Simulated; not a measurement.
## HfSi (model cell, started as layered BN type): vibrational entropy S against temperature, fitted and tested on a withheld row

System: HfSi (model cell, started as layered BN type), 2 Hf and 2 Si in the cell, space group P6_3/mmc. Cell as run: a = 4.546, b = 4.546, c = 5.195 Å, angles 90.0, 90.0, 120.0°, 4 atoms. From the study “Lattice dynamics of HfSi (model cell, started as layered BN type)”.

Method: DFT PBEsol, scalar-relativistic, plane waves, norm-conserving pseudopotentials. Settings shared by all rows: cutoff 789.13 eV, 12×12×6 k-mesh, 2×2×2 q-mesh, Methfessel-Paxton occupations, smearing width 0.15 eV. The program's warnings: eigensolver not converged and phonon interpolation lacks quadrupole term. Spin-orbit coupling is left out, which can matter for the heavy elements here. A phonon run warned that its eigensolver left some bands unconverged in a pass. The starting cell was built on a prototype and not taken from a measurement, so the phase need not exist. These are harmonic frequencies at zero temperature: anharmonic shifts, linewidths and thermal expansion are left out.

Harmonic thermodynamic functions per atom, from the density of states. Interpolated from a 2×2×2 q mesh.

Results; the value marked ? is withheld:

```tsv
temperature (K)	vibrational entropy S (J/mol-atom/K)
0	0.00
50	5.17
100	12.13
200	23.62
300	32.20
400	38.79
500	44.08
600	?
700	52.22
800	55.49
900	58.38
1000	60.98
```

What vibrational entropy S should the row at temperature = 600 K hold? Fit a suitable law to the other rows.

**Law.** At high temperature the harmonic entropy is S = 3R [ln(T/θ₀) + 1] + b/T², with kθ₀ the geometric mean of ħω, so S − 3R ln T is a straight line in 1/T² (3R = 24.943 J/(mol K), T in K). Only rows from 300 K up are used. In symbols, S − 3R ln T = c0 + c1 (10⁴/T²), with vibrational entropy S in J/mol-atom/K.

**Fit.** Least squares on 7 rows: the means are 0.0388556 for 10⁴/T² and -110.959 for S − 3R ln T; the sums about the means are Sxx = 0.00819644 and Sxy = 0.101554. So c1 = Sxy/Sxx = 12.39 and c0 = -110.959 − c1 × 0.0388556 = -111.441.

```tsv
temperature (K)	10⁴/T²	S − 3R ln T	computed	fit	computed − fit
300	0.11111	-110.0717	32.20	32.207	-0.007
400	0.0625	-110.6575	38.79	38.781	0.009
500	0.04	-110.9335	44.08	44.068	0.012
700	0.020408	-111.1862	52.22	52.218	0.002
800	0.015625	-111.2469	55.49	55.490	0.000
900	0.012346	-111.2949	58.38	58.387	-0.007
1000	0.01	-111.3229	60.98	60.986	-0.006
```

The intercept is 3R (1 − ln θ₀), so θ₀ = exp(1 − c0/3R) = 237 K, or 165 cm⁻¹.

**Prediction.** At temperature = 600 K, 10⁴/T² = 0.027778, the fit gives S − 3R ln T = -111.0968, so the law predicts 48.464 J/mol-atom/K. The computed value is 48.47 J/mol-atom/K, within one unit of its last digit of the prediction. The row lies between fitted rows, so this is an interpolation.

Run time: 7.3 min on 4 threads of Arm Neoverse V1, shared host (DFPT phonons, PBEsol, HfSi, 4 atoms, k-mesh 12×12×6, cutoff 789.1 eV, q-mesh 2×2×2).

[Logs are printed without paths, hosts, clocks, repeated set-up lines and the standing remarks that a program may print on its own settings, such as how far it seeks lower states.]

[Hosts, paths, dates, database ids (printed as entryN), source tags and the programs' standing remarks are cut or masked in the printed files.]
